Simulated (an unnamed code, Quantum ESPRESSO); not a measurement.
# STM maps of honeycomb InSb, 1 layer, part 3 of 4

Aim: filled- and empty-state images of honeycomb InSb, 1 layer in the Tersoff-Hamann picture.

Quantum ESPRESSO 7.5; plane-wave DFT, PBE, GBRV ultrasoft pseudopotentials; geometry and cross-check by the unnamed code with PAW datasets.

So far. Step 4 (Potential by pp.x): The vacuum slopes by 53 meV/Å, alike on both sides: the field of the images of an uncorrected polar slab, so these levels are no clean work functions.

### 6. States from -1 to 0 eV

Level of this step: Tersoff-Hamann image from the integrated local DOS; plane-wave DFT, PBE, GBRV ultrasoft pseudopotentials (Quantum ESPRESSO).

plot_num = 10 sums |ψ|² between emin and emax. In the Tersoff-Hamann picture the current is taken as proportional to this sum, best at low bias; filled states show at negative sample bias.

File ildos0.in:

```
&inputpp
  prefix = 'nscf'
  outdir = './out'
  filplot = 'ildos0.dat'
  plot_num = 10
  emin = -2.826
  emax = -1.826
/
```

The run is started by

```
$ OMP_NUM_THREADS=1 mpirun -n 2 pp.x -in ildos0.in > ildos0.out
```

The program printed:

```text
[banner, memory and clock lines left out]
Program POST-PROC v.7.5 starts

          URL

     ./out/nscf.save/

     IMPORTANT: XC functional enforced from input :
     Exchange-correlation= PBE
                           (   1   4   3   4   0   0   0)
     Any further DFT definition will be discarded
     Please, verify this is what you really want

     negative rho (up, down):  2.534E-04 0.000E+00

     Calling punch_plot, plot_num =  10
     Writing data to file  ildos0.dat
     Message from routine chdens:
     namelist plot not found or invalid, exiting
```

This step gave:

| Item | Value |
| --- | --- |
| corrugation, -1 to 0 eV, current set at 3.5 Å | 0.9291 Å |
| decay constant κ of the states from -1 to 0 eV (the density falls as exp(−2κz)) | 1.255 Å⁻¹ |

Window -1 to 0 eV. The planar mean of the window's density by height over the top atom:

| height over the top atom (Å) | planar mean of the window's density (e/Å³) |
| --- | --- |
| 1.50 | 0.00429 |
| 1.70 | 0.00283 |
| 1.90 | 0.00182 |
| 2.10 | 0.00116 |
| 2.30 | 7.3e-4 |
| 2.50 | 4.5e-4 |
| 2.70 | 2.8e-4 |
| 2.90 | 1.7e-4 |
| 3.10 | 1.0e-4 |
| 3.30 | 6.3e-5 |
| 3.50 | 3.8e-5 |
| 3.70 | 2.3e-5 |
| 3.90 | 1.4e-5 |
| 4.10 | 8.0e-6 |
| 4.30 | 4.7e-6 |
| 4.50 | 2.8e-6 |
| 4.70 | 1.7e-6 |
| 4.90 | 9.9e-7 |

Density over a1 and a2. Window -1 to 0 eV about the Fermi level; constant height, 2.5 Å over the top atom.

Values in units of 1e-4 e/Å³, 12 rows by 16 columns, each cell a mean:
```
0.8 1.2 1.8 2.6 3.7 4.7 5.5 5.9 5.7 5.2 4.2 3.2 2.2 1.5 1.0 0.8
1.5 1.9 2.7 3.5 4.5 5.3 5.9 5.9 5.5 4.7 3.8 2.9 2.1 1.6 1.3 1.3
2.6 3.1 3.9 4.7 5.5 6.0 6.2 6.0 5.4 4.6 3.8 3.1 2.5 2.2 2.1 2.2
4.0 4.5 5.1 5.7 6.2 6.4 6.3 6.0 5.4 4.8 4.2 3.8 3.5 3.4 3.4 3.6
5.2 5.5 5.8 6.1 6.3 6.3 6.2 5.9 5.6 5.3 5.1 4.9 4.8 4.8 4.8 5.0
5.9 5.8 5.8 5.8 5.9 5.9 5.9 5.9 5.9 6.0 6.0 6.0 6.0 6.0 6.0 5.9
5.6 5.3 5.0 4.9 5.0 5.2 5.5 5.8 6.3 6.6 6.9 7.0 6.9 6.7 6.4 6.0
4.6 4.1 3.8 3.8 4.1 4.5 5.2 5.8 6.5 7.0 7.3 7.4 7.1 6.6 5.9 5.3
3.2 2.8 2.7 2.8 3.3 4.0 5.0 5.8 6.6 7.1 7.3 7.1 6.5 5.7 4.8 4.0
1.9 1.7 1.8 2.2 2.9 3.8 4.9 5.8 6.6 6.9 6.8 6.3 5.4 4.4 3.3 2.5
1.1 1.0 1.4 1.9 2.8 3.9 5.0 5.8 6.4 6.4 6.0 5.2 4.1 3.0 2.1 1.5
0.7 0.9 1.4 2.1 3.1 4.1 5.2 5.8 6.1 5.8 5.0 4.0 2.9 2.0 1.3 0.8
```
Columns: a1 from 0 to 0.975; rows upwards: a2 from 0 to 0.975.

Density over a1 and a2. Window -1 to 0 eV about the Fermi level; constant height, 3.5 Å over the top atom.

Values in units of 1e-5 e/Å³, 12 rows by 16 columns, each cell a mean:
```
1.0 1.3 1.8 2.5 3.2 3.9 4.4 4.6 4.6 4.2 3.6 2.9 2.1 1.6 1.1 1.0
1.6 1.9 2.5 3.1 3.7 4.2 4.5 4.5 4.3 3.8 3.2 2.6 2.0 1.6 1.4 1.4
2.4 2.8 3.3 3.7 4.2 4.5 4.6 4.5 4.2 3.7 3.2 2.8 2.4 2.2 2.1 2.2
3.5 3.7 4.0 4.3 4.6 4.7 4.7 4.5 4.2 3.9 3.6 3.4 3.2 3.1 3.1 3.3
4.3 4.4 4.5 4.6 4.6 4.7 4.6 4.5 4.4 4.4 4.3 4.2 4.2 4.1 4.2 4.2
4.7 4.6 4.5 4.4 4.4 4.5 4.5 4.6 4.8 4.9 5.0 5.1 5.1 5.0 5.0 4.9
4.6 4.3 4.0 3.9 4.0 4.1 4.4 4.8 5.1 5.4 5.7 5.8 5.7 5.6 5.3 4.9
3.9 3.5 3.3 3.3 3.5 3.8 4.3 4.9 5.4 5.8 6.0 6.0 5.8 5.5 4.9 4.4
2.9 2.6 2.5 2.6 3.0 3.6 4.3 4.9 5.5 5.9 6.0 5.9 5.4 4.9 4.1 3.5
1.9 1.7 1.8 2.1 2.7 3.4 4.2 4.9 5.5 5.7 5.6 5.2 4.6 3.9 3.1 2.4
1.2 1.2 1.5 2.0 2.7 3.4 4.2 4.9 5.3 5.3 5.0 4.4 3.6 2.8 2.1 1.5
0.9 1.0 1.5 2.0 2.9 3.6 4.3 4.8 4.9 4.7 4.2 3.5 2.7 2.0 1.4 1.0
```
Columns: a1 from 0 to 0.975; rows upwards: a2 from 0 to 0.975.

Tip height over the top atom over a1 and a2. Window -1 to 0 eV about the Fermi level; constant current, set by the mean density at 3.5 Å.

Ten even steps from '_' (2.78 Å) to '@' (3.69 Å), each cell a mean:
```
__....----==++**####%%%%%%%%%%%%%%%%%%####****++==--::..____
..::--====++****####%%%%%%%%%%%%%%%%%%####**++++==--::......
----==++++****####%%%%%%%%%%%%%%%%%%####****++++==----::::::
====++******####%%%%%%%%%%%%%%%%%%%%####****++++======----==
++******######%%%%%%%%%%%%%%%%%%%%######******++++++++++++++
**########%%%%%%%%%%%%%%%%%%%%%%%%%%######******************
######%%%%%%%%%%%%%%%%%%%%%%%%%%%%%%########################
%%%%%%%%%%%%%%%%%%%%%%%%%%%%%%%%%%%%%%%%%%################%%
%%%%%%%%%%%%%%%%%%%%%%%%%%%%%%%%%%%%%%%%%%%%%%%%%%%%%%%%%%%%
%%%%%%%%%%%%%%%%%%%%%%%%%%%%%%%%%%%%%%%%%%%%%%%%%%%%%%%%%%%%
%%%%%%%%%%%%%%%%%%%%%%%%%%%%%%%%@@@@@@@@@@@@@@@@@@@@@@@@@@@@
%%%%%%%%%%%%%%%%%%%%%%%%%%%%%%@@@@@@@@@@@@@@@@@@@@@@@@@@@@@@
%%%%%%%%##########%%%%%%%%%%@@@@@@@@@@@@@@@@@@@@@@@@@@@@@@%%
%%%%################%%%%%%%%@@@@@@@@@@@@@@@@@@@@@@@@@@@@%%%%
######********########%%%%%%@@@@@@@@@@@@@@@@@@@@@@@@@@%%%%%%
##****************####%%%%%%@@@@@@@@@@@@@@@@@@@@@@%%%%%%####
**++++++++++++****####%%%%%%@@@@@@@@@@@@@@@@@@@@%%%%%%####**
============++++**####%%%%%%@@@@@@@@@@@@@@@@@@%%%%####****++
----::----====++**####%%%%%%@@@@@@@@@@@@@@%%%%%%####**++====
::....::----==++**####%%%%%%@@@@@@@@@@@@%%%%%%##****++==--::
____....::--==++**####%%%%%%@@@@@@@@%%%%%%####****++==--::..
____..::--==++****####%%%%%%%%@@%%%%%%%%####****++==--::..__
```
Columns: a1 from 0 to 0.975; rows upwards: a2 from 0 to 0.975.

Density of the states in the window in the ca plane at fractional y = 0.333, with atoms of Sb within 0.2 Å of it.

Ten steps, logarithmic in the rise over the least value, from '0' (0.00 Å⁻³) to '9' (0.13 Å⁻³), each cell a mean:
```
00000000000000123567666665431100000000000000
00000000000000135688767776432100000000000000
00000000000001235798666876532100000000000000
00000000000001246898997887532100000000000000
00000000000001246898886886532100000000000000
00000000000001235788757876532100000000000000
00000000000000124577777765432100000000000000
00000000000000113455666655421000000000000000
00000000000000011234445554321000000000000000
00000000000000001122334444321000000000000000
00000000000000001223344544321000000000000000
00000000000000012345555554321000000000000000
```
Columns run along c (16.8 Å), rows up along a (4.7 Å). Atoms in or near the plane, at fractional coordinates: Sb at (0.48, 0.67).

Shared out to the nearest atoms, the density of the states in the window (by size) has 71 % on Sb; its largest share on one atom is 71 % (Sb1), and it takes 2 of the 2 atoms to pass 80 %.

### 7. States from 0 to 1 eV

File ildos1.in:

```
&inputpp
  prefix = 'nscf'
  outdir = './out'
  filplot = 'ildos1.dat'
  plot_num = 10
  emin = -1.826
  emax = -0.826
/
```

The run is started by

```
$ OMP_NUM_THREADS=1 mpirun -n 2 pp.x -in ildos1.in > ildos1.out
```

This step gave:

| Quantity | Value |
| --- | --- |
| corrugation, 0 to 1 eV, current set at 3.5 Å | 1.788 Å |
| decay constant κ of the states from 0 to 1 eV (the density falls as exp(−2κz)) | 1.131 Å⁻¹ |

Window 0 to 1 eV. Table of planar mean of the window's density by height over the top atom:

| height over the top atom (Å) | planar mean of the window's density (e/Å³) |
| --- | --- |
| 1.50 | 0.00330 |
| 1.70 | 0.00237 |
| 1.90 | 0.00164 |
| 2.10 | 0.00111 |
| 2.30 | 7.4e-4 |
| 2.50 | 4.9e-4 |
| 2.70 | 3.2e-4 |
| 2.90 | 2.0e-4 |
| 3.10 | 1.3e-4 |
| 3.30 | 8.3e-5 |
| 3.50 | 5.2e-5 |
| 3.70 | 3.3e-5 |
| 3.90 | 2.1e-5 |
| 4.10 | 1.3e-5 |
| 4.30 | 8.0e-6 |
| 4.50 | 5.0e-6 |
| 4.70 | 3.1e-6 |
| 4.90 | 1.9e-6 |

Density over a1 and a2. Window 0 to 1 eV about the Fermi level; constant height, 2.5 Å over the top atom.

Ten even steps from '0' (0.02 × 1e-3 e/Å³) to '9' (1.90 × 1e-3 e/Å³), each cell a mean:
```
000001112223333333322111000000
000011223344455444332211000000
000112334455666554432211000000
011223445667777665433211000000
111234567788887765432211000000
122345678999988765432110000000
123456789999988654322110000001
233567899999987654321100000011
234567899998876543211000000011
334567888887665432110000000112
334566777776544321100000000112
334556666554432211000000000112
233445554443221110000000000112
223334433322111000000000000111
222223222211100000000000000111
111222211110000000000000000011
111111111000000000000000000001
000000000000000000000000000000
000000000000000000000000000000
000000000000011111111000000000
000000000011111111111110000000
000000011112222222221111000000
```
Columns: a1 from 0 to 0.975; rows upwards: a2 from 0 to 0.975.

Density over a1 and a2. Window 0 to 1 eV about the Fermi level; constant height, 3.5 Å over the top atom.

Values in units of 1e-4 e/Å³, 12 rows by 16 columns, each cell a mean:
```
0.1 0.2 0.3 0.4 0.6 0.7 0.8 0.9 0.8 0.8 0.6 0.5 0.3 0.2 0.2 0.1
0.2 0.3 0.5 0.7 0.9 1.1 1.2 1.2 1.1 1.0 0.7 0.5 0.4 0.2 0.2 0.2
0.4 0.5 0.8 1.0 1.3 1.4 1.5 1.4 1.3 1.0 0.7 0.5 0.3 0.2 0.2 0.2
0.5 0.8 1.1 1.3 1.5 1.6 1.6 1.5 1.2 0.9 0.6 0.4 0.2 0.2 0.2 0.3
0.6 0.9 1.2 1.5 1.6 1.6 1.5 1.3 1.0 0.7 0.4 0.3 0.2 0.2 0.2 0.4
0.7 1.0 1.2 1.4 1.4 1.4 1.2 1.0 0.7 0.5 0.3 0.1 0.1 0.1 0.3 0.5
0.7 0.9 1.0 1.1 1.1 1.0 0.8 0.6 0.4 0.2 0.1 0.0 0.1 0.1 0.3 0.5
0.6 0.7 0.8 0.8 0.7 0.6 0.5 0.3 0.2 0.1 0.0 0.0 0.1 0.1 0.3 0.4
0.4 0.5 0.5 0.5 0.4 0.3 0.2 0.1 0.1 0.0 0.0 0.0 0.1 0.1 0.2 0.3
0.3 0.3 0.3 0.3 0.2 0.2 0.1 0.1 0.1 0.1 0.1 0.1 0.1 0.2 0.2 0.2
0.2 0.2 0.2 0.2 0.2 0.2 0.2 0.3 0.3 0.3 0.3 0.2 0.2 0.2 0.2 0.2
0.1 0.1 0.2 0.2 0.3 0.4 0.5 0.5 0.5 0.5 0.4 0.4 0.3 0.2 0.2 0.1
```
Columns: a1 from 0 to 0.975; rows upwards: a2 from 0 to 0.975.

Tip height over the top atom over a1 and a2. Window 0 to 1 eV about the Fermi level; constant current, set by the mean density at 3.5 Å.

Ten even steps from '0' (2.19 Å) to '9' (3.97 Å), each cell a mean:
```
223455667778888888777766544322
334566777888888888887766554322
445677788899999998887766544333
556778889999999998888766544334
567788899999999999887766544445
677888999999999998887765444455
778889999999999998877655444456
778899999999999988876654334566
788999999999999888766543334567
788999999999998887665432334567
788999999999988776554222245667
788899999998887765432111245667
788888888888776654321001245667
778888888877765442100001245567
777777777776654321000001244566
667777776665443210000011334556
666666665544332111111112334555
555555554443333333333333334445
444444444444444444444444444444
333333344445555555555554444333
222333445566666666666655444332
222344556667777777777665544322
```
Columns: a1 from 0 to 0.975; rows upwards: a2 from 0 to 0.975.

### 8. Image for the window -0.3 to 0 eV

File ildos2.in:

```
&inputpp
  prefix = 'nscf'
  outdir = './out'
  filplot = 'ildos2.dat'
  plot_num = 10
  emin = -2.126
  emax = -1.826
/
```

The run is started by

```
$ OMP_NUM_THREADS=1 mpirun -n 2 pp.x -in ildos2.in > ildos2.out
```

Window -0.3 to 0 eV. The planar mean of the window's density stays at 0 e/Å³ for height over the top atom from 1.5 to 4.9 Å.

The density is 0 e/Å³ all over the map of a1 and a2.

### 9. Image for the window 0 to 2.2 eV

File ildos3.in:

```
&inputpp
  prefix = 'nscf'
  outdir = './out'
  filplot = 'ildos3.dat'
  plot_num = 10
  emin = -1.826
  emax = 0.374
/
```

The run is started by

```
$ OMP_NUM_THREADS=1 mpirun -n 2 pp.x -in ildos3.in > ildos3.out
```

This step gave:

```
corrugation, 0 to 2.2 eV, current set at 3.5 Å                                   : 1.987 Å
decay constant κ of the states from 0 to 2.2 eV (the density falls as exp(−2κz)) : 0.9659 Å⁻¹
```

Window 0 to 2.2 eV. The planar mean of the window's density by height over the top atom:

| height over the top atom (Å) | planar mean of the window's density (e/Å³) |
| --- | --- |
| 1.50 | 0.0184 |
| 1.70 | 0.0135 |
| 1.90 | 0.00964 |
| 2.10 | 0.00676 |
| 2.30 | 0.00468 |
| 2.50 | 0.00322 |
| 2.70 | 0.00221 |
| 2.90 | 0.00151 |
| 3.10 | 0.00103 |
| 3.30 | 7.0e-4 |
| 3.50 | 4.7e-4 |
| 3.70 | 3.2e-4 |
| 3.90 | 2.2e-4 |
| 4.10 | 1.5e-4 |
| 4.30 | 9.9e-5 |
| 4.50 | 6.7e-5 |
| 4.70 | 4.6e-5 |
| 4.90 | 3.1e-5 |

Tip height over the top atom over a1 and a2. Window 0 to 2.2 eV about the Fermi level; constant current, set by the mean density at 3.5 Å.

Ten even steps from '_' (1.94 Å) to '@' (3.92 Å), each cell a mean:
```
++++******########%%%%%%%%%%%%%%%%%%%%%%%%######********++++
++******######%%%%%%%%%%%%@@@@@@%%%%%%%%%%######********++++
******####%%%%%%%%@@@@@@@@@@@@@@@@@@%%%%%%%%####********++**
**######%%%%%%@@@@@@@@@@@@@@@@@@@@@@%%%%%%%%####************
######%%%%%%@@@@@@@@@@@@@@@@@@@@@@@@%%%%%%######************
####%%%%%%@@@@@@@@@@@@@@@@@@@@@@@@@@%%%%%%####******++******
##%%%%%%@@@@@@@@@@@@@@@@@@@@@@@@@@@@%%%%####****++++++****##
##%%%%@@@@@@@@@@@@@@@@@@@@@@@@@@@@%%%%####****++++++++****##
%%%%%%@@@@@@@@@@@@@@@@@@@@@@@@@@%%%%####****++++==++++**####
%%%%%%@@@@@@@@@@@@@@@@@@@@@@@@%%%%####****++======++++**####
%%%%%%@@@@@@@@@@@@@@@@@@@@%%%%%%####**++++--------==++**####
%%%%%%@@@@@@@@@@@@@@@@@@%%%%%%####**++==::......--==++**####
%%%%%%%%@@@@@@@@@@%%%%%%%%####****++--::______..--==++**####
##%%%%%%%%%%%%%%%%%%%%######**++==--..________..--==++**####
##%%%%%%%%%%%%%%%%######****++==::..__________..--==++**####
####################****++++==::..__________..::--==++****##
################******++++==--::............::--==++++******
******************++++++======--------------====++++++******
****************++++++++++++++++++++++++++++++++++++++******
************************************************************
++++++++++************####################**************++++
++++++**********############%%%%%%############**********++++
```
Columns: a1 from 0 to 0.975; rows upwards: a2 from 0 to 0.975.

(Continued in part 4 of 4.)

[Logs are printed without paths, hosts, clocks, repeated set-up lines and the standing remarks that a program may print on its own settings, such as how far it seeks lower states.]

[Hosts, paths, dates, database ids (printed as entryN), source tags and the programs' standing remarks are cut or masked in the printed files.]

[Maps of the electrostatic potential energy from the unnamed code leave out the sawtooth potential of an applied field or a dipole correction, so their vacuum need not be flat; planar profiles and work functions include it.]
